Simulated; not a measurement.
# Te on Ti(0001), hcp start, 2x2 cell: photoemission fingerprints, part 4 of 4

Wanted: core-level shifts and unfolded surface bands for Te on Ti(0001), hcp start, 2x2 cell.

DFT, PBE, plane-wave PAW, default files, scalar-relativistic.

So far, work function, upper face (eV): step 2 (the clean face) 4.41; step 3 (relaxation) 4.53.

### 4. Bands by layer (continued)

Window up to 0.7 eV. Shell moments, by row:

```tsv
element	shell	occupied states an atom	centre of occupied part (eV)	rms width of occupied part (eV)	centre up to the window's top (eV)	rms width up to the window's top (eV)
Te	5s	1.856	-10.3	1.952	-10.25	2.074
Te	5p	4.448	-2.518	0.9237	-2.401	1.072
Ti	4s	0.8841	-2.933	1.622	-2.688	1.786
Ti	4p*	0.1673	-1.283	1.215	-0.6576	1.257
Ti	3d	2.931	-1.222	0.8985	-0.6895	1.067
```

The spectra weight each projected shell by its atomic cross section (Dirac–Hartree–Slater) and angular factor, for linear light with the analyser at 54.7° from the polarisation. Broadening, on top of any smearing of the DOS itself: a Gaussian of 0.6 eV and a Lorentzian of 0.2 eV plus 0 times the binding energy (full widths), Fermi edge at 77 K. Each atom is damped by exp[−depth/(λ cos θ)], θ = 45° from the normal, λ from the universal curve. Curves are cut 10 eV under the photon energy, above any shell that the free atom's threshold puts out of reach, or at the lower edge of the window: 11.2 eV at 21.2 eV, 12.8 eV at 60 eV, 12.8 eV at 900 eV, 12.8 eV at 1486.7 eV and 12.8 eV at 5414.7 eV. A star in tables and legends marks shells that hold the states left over by the projection (3.1 % of the filled ones), a stand-in for orbitals that the files don't project on. Dipole terms alone, which is rough above 3 keV; no background, satellites or final-state effects.

How the area divides among the shells (%):

```tsv
shell	21.2 eV	60 eV	900 eV	1486.7 eV	5414.7 eV
Te 5s	0.1	0.8	11.1	16.2	28.9
Te 5p	9.4	1.6	19.9	28.8	36.2
Ti 4s	0.8	1.0	16.1	22.9	30.8
Ti 3d	89.6	96.5	51.8	31.0	3.6
```

Regions along c: top from 13.3 to 20.5 Å, middle from 10.4 to 13.3 Å, bottom from 3.5 to 10.4 Å.

The largest force component on a free atom is 0.006 eV/Å, so the atoms are at rest for these settings too. At the Fermi level the DOS is 29.93 states/eV a cell, and on the broadened curves Ti 3d holds 86 % of the total there.

### 5. With spin–orbit coupling

This step: DFT, PBE, plane-wave PAW, default files, with spin-orbit coupling.

Spin–orbit coupling splits and shifts levels of heavy atoms, so the bands are solved again with spinors.

The input, input.yaml:

```yaml
crystal:
  lattice:
    - [5.88, 0.0, 0.0]
    - [2.94, 5.0922293743, 0.0]
    - [0.0, 0.0, 23.725]
  atoms:
    - { symbol: Te, position: [0.5295781614, 0.234984947, 0.6969558768] }
    - { symbol: Ti, position: [-0.0043850478, 0.0020860595, 0.6108095124] }
    - { symbol: Ti, position: [0.4923231761, -0.016880644, 0.604624476] }
    - { symbol: Ti, position: [0.0257046871, 0.4871938338, 0.6153239248] }
    - { symbol: Ti, position: [0.492062368, 0.5245957873, 0.6046611387] }
    - { symbol: Ti, position: [0.8448681427, 0.3342975888, 0.517729531] }
    - { symbol: Ti, position: [0.3379860795, 0.3310158334, 0.5153691528] }
    - { symbol: Ti, position: [0.844976087, 0.8207860305, 0.5176886823] }
    - { symbol: Ti, position: [0.321265266, 0.8394261891, 0.511313653] }
    - { symbol: Ti, position: [0.0, 0.0, 0.414120126] }
    - { symbol: Ti, position: [0.5, 0.0, 0.414120126] }
    - { symbol: Ti, position: [0.0, 0.5, 0.414120126] }
    - { symbol: Ti, position: [0.5, 0.5, 0.414120126] }
    - { symbol: Ti, position: [0.833333333, 0.333333333, 0.316122234] }
    - { symbol: Ti, position: [0.333333333, 0.333333333, 0.316122234] }
    - { symbol: Ti, position: [0.833333333, 0.833333333, 0.316122234] }
    - { symbol: Ti, position: [0.333333333, 0.833333333, 0.316122234] }
kpoints:
  mp_grid: { grid: [6, 6, 1] }
  band_path:
    path:
      - [0.6666666666667, 0.3333333333333, 0.0]
      - [0.0, 0.0, 0.0]
      - [0.5, 0.0, 0.0]
      - [0.6666666666667, 0.3333333333333, 0.0]
    npoints: 20
scf:
  occupations: { method: fermi_dirac, width: 0.05 }
  n_extra_bands: 40
hamiltonian:
  xc: pbe
  pseudopotentials: { kind: paw_fr }
output:
  forces: true
  write_potential: true
  volumetric_format: []
  fatbands: true
efield:
  axis: 3
  dipole_correction: true
magnetization:
  noncollinear: true
  spin_orbit: true
```

Launch:

```console
$ dft run input.yaml --threads 8 --pin off --max-ram 20480MiB --backend cpu --events-out ev --progress --plain --runs-dir out
```

Numbers of over 12 decimals in the logs are rounded to 6 here.

Output:

```text
scf.n_extra_bands = 40 over 208 filled bands (N_el = 208.0): the run solves 248 bands
Engine: dft, aarch64-unknown-linux-gnu
Pseudopotentials: kind: paw_fr
Pseudopotential: Te, paw_fr, valence charge 16, recommended cutoff 420 eV (normal), Te.paw#standard-fr
Pseudopotential: Ti, paw_fr, valence charge 12, recommended cutoff 420 eV (normal), Ti.paw#standard-fr
Functional definition: PBE
  parameter kappa = 0.804
  parameter beta = 0.066725
  exchange = pbe_x(kappa = kappa, mu = beta*pi^2/3)
  correlation = pbe_c(beta = beta)
non-collinear run that drives no moment, with spin-orbit: no starting moment large enough to seed its density (crystal.atoms[].spin), no starting occupations that ask for one, no magnetisation constraint and no magnetic field, so the semilocal B_xc is pinned to zero
Crystal: 17 atoms, lattice volume = 710.381 Å³
Basis set: ecut = 420 eV, 13831 PW (Γ), exchange–correlation on 80×80×320 points (8 copies of the dense FFT grid, shifted against one another)
Bands: 248, of which v1, the nominal top of the filled ones, is band 208 counted from 1 (207 counted from 0)
Symmetry: 1 space group operations + 1 with time reversal
Space group: P1 (ITA 1), of the structure as read, at distance tolerance 8.9e-5 Å
k-points: 20 of 36 (time reversal used)
Projection manifold: j_resolved (fully-relativistic pseudo-atomic orbitals)
Non-local potential: Te, projectors of the file, l = 0: 2, l = 1: 4, l = 2: 4, l = 3: 4
Non-local potential: Ti, projectors of the file, l = 0: 3, l = 1: 4, l = 2: 6, l = 3: 2
PAW form: soft (Blöchl's): semilocal exchange-correlation on the pseudo side does not see the compensation charge
PAW one-centre angular grid: Te, 590 points (default); XC on 64 Gauss nodes
PAW one-centre angular grid: Ti, 590 points (default); XC on 96 Gauss nodes
Initial density: superposition of atomic densities (neutral atoms: chi_scale 0, normalization atom)
Initial wavefunctions: pseudopotential atomic-orbital guess
Functional: x = pbe(κ = 0.804, μ = 0.219515), c = pbe(β = 0.066725)
SCF iter   1: F=—  HF=-46986.825699 eV  |F-HF|=—  |Δ(HF+E_count)|=         —  Δρ=5.44e-2  dr2=2.76e2  dr2_m=0.00e0 (ungated)  ethr=3.10e-3  |M|=0.00e0 ∫|m|=0.00e0 μB  |m|>n=0.0e0 m-floor=0.0e0 τ_xc=0.0e0  β_m=1.00  p=-0.000 e·Å  D=-6.04e-7 V/Å  ΔV_dip=0.00 eV  dr2_dipole=1.08e1  V_vac-E_F(+/−)=7.96/7.96 eV  ⟨swp⟩=9.2  Hψ=27626  notcnv=0
efield: sawtooth ramp at fractional position 0.9565 (placed from the atoms, in the widest stretch of the axis that holds none; the zero of the levels goes with the place), width 0.1000; the density the first Hamiltonian is built on has a dipole p = -0.000 e·Å; the dipole correction subtracts the counter field D = -6.04e-7 V/Å, which shifts the + side's vacuum level by +0.00 eV against the − side's; the planar-averaged density in the ramp window peaks in size at 3.3e-6 e/Å³
[...]
SCF iter   9: F=—  HF=-46973.707899 eV  |F-HF|=—  |Δ(HF+E_count)|=   3.78e-5  Δρ=7.33e-5  dr2=2.17e-4  dr2_m=0.00e0 (ungated)  ethr=9.04e-7  |M|=0.00e0 ∫|m|=0.00e0 μB  |m|>n=0.0e0 m-floor=0.0e0 τ_xc=0.0e0  β_m=0.69  p=-0.008 e·Å  D=-2.04e-3 V/Å  ΔV_dip=0.05 eV  dr2_dipole=5.08e-5  V_vac-E_F(+/−)=4.52/4.47 eV  ⟨swp⟩=1.2  Hψ=4970  notcnv=0
SCF iter  10: F=—  HF=-46973.707908 eV  |F-HF|=—  |Δ(HF+E_count)|=   9.46e-6  Δρ=2.52e-5  dr2=1.02e-5  dr2_m=0.00e0 (ungated)  ethr=1.04e-7  |M|=0.00e0 ∫|m|=0.00e0 μB  |m|>n=0.0e0 m-floor=0.0e0 τ_xc=0.0e0  β_m=0.69  p=-0.010 e·Å  D=-2.42e-3 V/Å  ΔV_dip=0.06 eV  dr2_dipole=3.07e-7  V_vac-E_F(+/−)=4.52/4.46 eV  ⟨swp⟩=2.2  Hψ=8626  notcnv=0
SCF iter  11: F=—  HF=-46973.708022 eV  |F-HF|=—  |Δ(HF+E_count)|=   1.13e-4  Δρ=8.60e-6  dr2=8.60e-7  dr2_m=0.00e0 (ungated)  ethr=4.92e-9  |M|=0.00e0 ∫|m|=0.00e0 μB  |m|>n=0.0e0 m-floor=0.0e0 τ_xc=0.0e0  β_m=0.72  p=-0.010 e·Å  D=-2.56e-3 V/Å  ΔV_dip=0.06 eV  dr2_dipole=6.40e-8  V_vac-E_F(+/−)=4.52/4.46 eV  ⟨swp⟩=3.1  Hψ=7035  notcnv=0
SCF iter  12: F=—  HF=-46973.708022 eV  |F-HF|=—  |Δ(HF+E_count)|=   8.19e-7  Δρ=4.59e-6  dr2=4.45e-7  dr2_m=0.00e0 (ungated)  ethr=4.14e-10  |M|=0.00e0 ∫|m|=0.00e0 μB  |m|>n=0.0e0 m-floor=0.0e0 τ_xc=0.0e0  β_m=0.71  p=-0.010 e·Å  D=-2.61e-3 V/Å  ΔV_dip=0.06 eV  dr2_dipole=5.11e-8  V_vac-E_F(+/−)=4.52/4.46 eV  ⟨swp⟩=3.1  Hψ=10131  notcnv=0
SCF iter  13: F=-46973.708023 eV  HF=-46973.708023 eV  |F-HF|=5.35e-8  |Δ(HF+E_count)|=   1.75e-7  Δρ=1.76e-6  dr2=2.37e-8  dr2_m=0.00e0 (ungated)  ethr=4.81e-11  |M|=0.00e0 ∫|m|=0.00e0 μB  |m|>n=0.0e0 m-floor=0.0e0 τ_xc=0.0e0  p=-0.010 e·Å  D=-2.62e-3 V/Å  ΔV_dip=0.06 eV  dr2_dipole=3.28e-9  V_vac-E_F(+/−)=4.52/4.46 eV  ⟨swp⟩=26.1  Hψ=46408  notcnv=0
WARN: efield: at this solve's end the planar-averaged density reaches 1.12e-5 e/Å³ inside the ramp window [0.9144, 0.0987] (bound 1e-5 e/Å³), and -1.86e-6 e/Å³ on another of its planes; the window's nearer edge stands 5.16 Å from this solve's nearest atom along the axis. Its work functions, free energy, forces, stress, dipole, levels and responses can be off, and this figure does not tell by how much. A short vacuum, a low `basis.ecutwfc` or `basis.ecutrho_ratio` and negative occupations (`scf.occupations.method`) can put density there. See the manual's quickstart, § The vacuum guard
SCF 1 converged in 13 iterations: F = -46973.708023 eV  dr2 = 2.37e-8
[...]
NSCF: frozen V_eff on 61 k-points
WARN: pass on a band path, mesh or list of k-points: the 61 k-points are solved 24 at a time at the most, because the 17.60 GiB of host memory that the pass is priced against does not hold them all with the solver's workspace as planned. The pass can take longer, above all where fewer k-points are solved at a time than the run has threads. As a rule a larger memory budget leaves room for more at once. The budget is what a run with no `--max-ram-frac` typed is planned for, 0.8 of the host's memory or its container's limit. More memory there lifts it, and so does a share over 0.88 that is typed (of such a share the budget is ten elevenths): [rest of the remark cut]
efield: sawtooth ramp at fractional position 0.9565 (kept from the solve that this one continues, or follows in the run), width 0.1000; the density the first Hamiltonian is built on has a dipole p = -0.010 e·Å; the dipole correction subtracts the counter field D = -2.62e-3 V/Å, which shifts the + side's vacuum level by +0.06 eV against the − side's; the planar-averaged density in the ramp window peaks in size at 1.1e-5 e/Å³
```

It took 30 min on 8 threads of Arm Neoverse V2, shared host; peak memory 16 GiB.

The run was cut off at the time limit after its SCF cycle had converged; no result of it is taken.

### 6. Core levels by total-energy differences

This step: DFT, PBE, plane-wave PAW, default files, scalar-relativistic.

Core levels are what XPS measures. Each chosen atom gets a core hole in a self-consistent pass of its own.

The input, input.yaml:

```yaml
crystal:
  lattice:
    - [5.88, 0.0, 0.0]
    - [2.94, 5.0922293743, 0.0]
    - [0.0, 0.0, 23.725]
  atoms:
    - { symbol: Te_h, position: [0.5295781614, 0.234984947, 0.6969558768] }
    - { symbol: Ti_h, position: [-0.0043850478, 0.0020860595, 0.6108095124] }
    - { symbol: Ti, position: [0.4923231761, -0.016880644, 0.604624476] }
    - { symbol: Ti, position: [0.0257046871, 0.4871938338, 0.6153239248] }
    - { symbol: Ti_h, position: [0.492062368, 0.5245957873, 0.6046611387] }
    - { symbol: Ti, position: [0.8448681427, 0.3342975888, 0.517729531] }
    - { symbol: Ti, position: [0.3379860795, 0.3310158334, 0.5153691528] }
    - { symbol: Ti, position: [0.844976087, 0.8207860305, 0.5176886823] }
    - { symbol: Ti, position: [0.321265266, 0.8394261891, 0.511313653] }
    - { symbol: Ti_h, position: [0.0, 0.0, 0.414120126] }
    - { symbol: Ti, position: [0.5, 0.0, 0.414120126] }
    - { symbol: Ti, position: [0.0, 0.5, 0.414120126] }
    - { symbol: Ti, position: [0.5, 0.5, 0.414120126] }
    - { symbol: Ti, position: [0.833333333, 0.333333333, 0.316122234] }
    - { symbol: Ti, position: [0.333333333, 0.333333333, 0.316122234] }
    - { symbol: Ti, position: [0.833333333, 0.833333333, 0.316122234] }
    - { symbol: Ti, position: [0.333333333, 0.833333333, 0.316122234] }
kpoints:
  mp_grid: { grid: [6, 6, 1] }
scf:
  occupations: { method: fermi_dirac, width: 0.05 }
  n_extra_bands: 14
hamiltonian:
  xc: pbe
  pseudopotentials: { kind: paw }
output:
  forces: true
  write_potential: true
  volumetric_format: []
  core_levels:
    shells: { Te_h: "3d", Ti_h: "2p" }
    counted_from: fermi_level
    add_spin: always
efield:
  axis: 3
  dipole_correction: true
```

Output:

```text
scf.n_extra_bands = 14 over 104 filled bands (N_el = 208.0): the run solves 118 bands
Engine: dft, aarch64-unknown-linux-gnu
Pseudopotentials: kind: paw
Pseudopotential: Te, paw, valence charge 16, recommended cutoff 420 eV (normal), Te.paw
Pseudopotential: Ti, paw, valence charge 12, recommended cutoff 420 eV (normal), Ti.paw
Functional definition: PBE
  parameter kappa = 0.804
  parameter beta = 0.066725
  exchange = pbe_x(kappa = kappa, mu = beta*pi^2/3)
  correlation = pbe_c(beta = beta)
Crystal: 17 atoms, lattice volume = 710.381 Å³
Basis set: ecut = 420 eV, 13831 PW (Γ), exchange–correlation on 80×80×320 points (8 copies of the dense FFT grid, shifted against one another)
Bands: 118, of which v1, the nominal top of the filled ones, is band 104 counted from 1 (103 counted from 0)
Symmetry: 1 space group operations
Space group: P1 (ITA 1), of the structure as read, at distance tolerance 8.9e-5 Å
k-points: 20 of 36 (time reversal used)
Non-local potential: Te, projectors of the file, l = 0: 2, l = 1: 2, l = 2: 2, l = 3: 2
Non-local potential: Ti, projectors of the file, l = 0: 3, l = 1: 2, l = 2: 3, l = 3: 1
PAW form: soft (Blöchl's): semilocal exchange-correlation on the pseudo side does not see the compensation charge
PAW one-centre angular grid: Te, 590 points (default); XC on 64 Gauss nodes
PAW one-centre angular grid: Ti, 590 points (default); XC on 64 Gauss nodes
Initial density: superposition of atomic densities (neutral atoms: chi_scale 0, normalization atom), corrected by the library's trained network
Initial wavefunctions: pseudopotential atomic-orbital guess
Functional: x = pbe(κ = 0.804, μ = 0.219515), c = pbe(β = 0.066725)
SCF iter   1: F=—  HF=-46969.900238 eV  |F-HF|=—  |Δ(HF+E_count)|=         —  Δρ=5.69e-3  dr2=9.88e-1  ethr=1.77e-3  p=-0.025 e·Å  D=-6.26e-3 V/Å  ΔV_dip=0.15 eV  dr2_dipole=1.66e-1  V_vac-E_F(+/−)=4.29/4.15 eV  ⟨swp⟩=8.8  Hψ=10754  notcnv=0
efield: sawtooth ramp at fractional position 0.9565 (placed from the atoms, in the widest stretch of the axis that holds none; the zero of the levels goes with the place), width 0.1000; the density the first Hamiltonian is built on has a dipole p = -0.025 e·Å; the dipole correction subtracts the counter field D = -6.26e-3 V/Å, which shifts the + side's vacuum level by +0.15 eV against the − side's; the planar-averaged density in the ramp window peaks in size at 1.8e-4 e/Å³
preconditioner: auto → LDOS  [metal: Δε(μ)=0.006 eV  Ē_g=2.321 eV  σ=0.050 eV  W_gap=0.03  n_scr=124 (ndim 8)  ℏωp=11.7 eV  f_vac=0.499  D(μ)=31.04/eV (n_scr^D=278)  β→1.0]
SCF iter   2: F=—  HF=-46969.879382 eV  |F-HF|=—  |Δ(HF+E_count)|=   2.09e-2  Δρ=2.39e-3  dr2=7.67e-2  ethr=4.75e-4  p=-0.027 e·Å  D=-6.90e-3 V/Å  ΔV_dip=0.16 eV  dr2_dipole=8.41e-5  V_vac-E_F(+/−)=4.55/4.39 eV  ⟨swp⟩=2.4  Hψ=3639  notcnv=0
SCF iter   3: F=—  HF=-46969.876413 eV  |F-HF|=—  |Δ(HF+E_count)|=   2.97e-3  Δρ=8.58e-4  dr2=1.70e-2  ethr=3.69e-5  p=-0.020 e·Å  D=-5.17e-3 V/Å  ΔV_dip=0.12 eV  dr2_dipole=1.95e-3  V_vac-E_F(+/−)=4.52/4.39 eV  ⟨swp⟩=2.8  Hψ=3709  notcnv=0
SCF iter   4: F=—  HF=-46969.875523 eV  |F-HF|=—  |Δ(HF+E_count)|=   8.90e-4  Δρ=2.71e-4  dr2=1.31e-3  ethr=8.18e-6  p=-0.018 e·Å  D=-4.58e-3 V/Å  ΔV_dip=0.11 eV  dr2_dipole=8.08e-5  V_vac-E_F(+/−)=4.53/4.42 eV  ⟨swp⟩=2.0  Hψ=3091  notcnv=0
SCF iter   5: F=—  HF=-46969.875633 eV  |F-HF|=—  |Δ(HF+E_count)|=   1.10e-4  Δρ=1.08e-4  dr2=1.27e-4  ethr=6.31e-7  p=-0.015 e·Å  D=-3.73e-3 V/Å  ΔV_dip=0.09 eV  dr2_dipole=3.50e-7  V_vac-E_F(+/−)=4.53/4.44 eV  ⟨swp⟩=2.1  Hψ=3185  notcnv=0
SCF iter   6: F=—  HF=-46969.875704 eV  |F-HF|=—  |Δ(HF+E_count)|=   7.11e-5  Δρ=5.53e-5  dr2=6.73e-5  ethr=6.10e-8  p=-0.014 e·Å  D=-3.44e-3 V/Å  ΔV_dip=0.08 eV  dr2_dipole=5.66e-6  V_vac-E_F(+/−)=4.53/4.45 eV  ⟨swp⟩=2.6  Hψ=3392  notcnv=0
SCF iter   7: F=—  HF=-46969.875719 eV  |F-HF|=—  |Δ(HF+E_count)|=   1.49e-5  Δρ=1.75e-5  dr2=3.27e-6  ethr=3.23e-8  p=-0.013 e·Å  D=-3.19e-3 V/Å  ΔV_dip=0.08 eV  dr2_dipole=6.77e-10  V_vac-E_F(+/−)=4.53/4.45 eV  ⟨swp⟩=2.0  Hψ=3035  notcnv=0
SCF iter   8: F=—  HF=-46969.875721 eV  |F-HF|=—  |Δ(HF+E_count)|=   2.57e-6  Δρ=7.50e-6  dr2=6.82e-7  ethr=1.57e-9  p=-0.012 e·Å  D=-3.13e-3 V/Å  ΔV_dip=0.07 eV  dr2_dipole=1.37e-10  V_vac-E_F(+/−)=4.53/4.45 eV  ⟨swp⟩=3.1  Hψ=4734  notcnv=0
SCF iter   9: F=-46969.875722 eV  HF=-46969.875722 eV  |F-HF|=4.42e-8  |Δ(HF+E_count)|=   2.91e-7  Δρ=2.11e-6  dr2=4.15e-8  ethr=4.81e-11  p=-0.012 e·Å  D=-3.10e-3 V/Å  ΔV_dip=0.07 eV  dr2_dipole=1.64e-9  V_vac-E_F(+/−)=4.53/4.46 eV  ⟨swp⟩=14.3  Hψ=20323  notcnv=0
WARN: efield: at this solve's end the planar-averaged density reaches 1.12e-5 e/Å³ inside the ramp window [0.9144, 0.0987] (bound 1e-5 e/Å³), and -1.86e-6 e/Å³ on another of its planes; the window's nearer edge stands 5.16 Å from this solve's nearest atom along the axis. Its work functions, free energy, forces, stress, dipole, levels and responses can be off, and this figure does not tell by how much. A short vacuum, a low `basis.ecutwfc` or `basis.ecutrho_ratio` and negative occupations (`scf.occupations.method`) can put density there. See the manual's quickstart, § The vacuum guard
SCF 1 converged in 9 iterations: F = -46969.875722 eV  dr2 = 4.15e-8
[...]
WARN: The output density's exchange-correlation potential varies sharply where the density is thin. Do not read a vacuum level from v_tot or v_xc, or from such a field of the output density. On a cell that repeats whose density bears no net charge and no dipole along the vacuum's axis use v_es (v_loc + v_h of the components); under efield.dipole_correction with no amplitude use v_es + v_field, which holds any externa [...]
── core hole 1/4: 3d of Te_h 0 ──
```

It took 21 min on 8 threads; peak memory 7.3 GiB.

The run was cut off at the time limit after its SCF loop had closed; no result of it is taken.

### 7. Summary of results

```
work function                                                                 : 4.53 eV (other face 4.45 eV)
change from the clean face                                                    : +0.12 eV
Ti 3d centre of the filled part above −10 eV, from the plotted curve, layer 1 : -1.29 eV
Ti 3d centre of the filled part above −10 eV, from the plotted curve, layer 3 : -1.31 eV
```

In words: The Fermi level of Te on Ti(0001), hcp start, 2x2 cell lies 4.53 eV (other face 4.45 eV) below the vacuum, a change of +0.12 eV from the clean face. Only the strongest levels a point were stored, too few to count surface states. The group slid 1.0 Å sideways from its starting site. After relaxation Te1 stands 2.09 Å above the top layer, bonded to 4 Ti atoms at 2.71 to 3.21 Å. The bare lower face differs from the lower face of the clean 1×1 slab by 0.03 eV, a measure of the error from mesh and slab. A full set of core levels wasn't obtained: the run with holes didn't end in its time. At 21.2 eV the valence spectrum has its highest listed peak within 10.8 eV at 0.8 eV (Ti 3d). At 1486.7 eV the valence spectrum has its highest listed peaks within 12.4 eV at 0.8 eV (Ti 3d), 1.8 eV (mixed, Ti 3d leading), 2.8 eV (Te 5p) and 10.8 eV (Te 5s). The shell named is the one with most of the intensity, cross sections included, not always the one with most states there. In the main run, from 1486.7 eV towards hard X-rays the Te 5s share grows by 13 points, as its cross section falls more slowly with photon energy than those of the shells it gains on. Spin–orbit coupling is left out, which matters for the heavy atoms here. The slab's own atoms span 7.1 Å, so bulk bands appear as a few quantum-well levels, and states of the two faces can mix. The program warns of density or levels in the vacuum in some of these runs, so vacuum levels and energy differences can be a little off.

[Logs are printed without paths, hosts, clocks, repeated set-up lines and the standing remarks that a program may print on its own settings, such as how far it seeks lower states.]

[Hosts, paths, dates, database ids (printed as entryN), source tags and the programs' standing remarks are cut or masked in the printed files.]

[Maps of the electrostatic potential energy from the program leave out the sawtooth potential of an applied field or a dipole correction, so their vacuum need not be flat; work functions include it.]
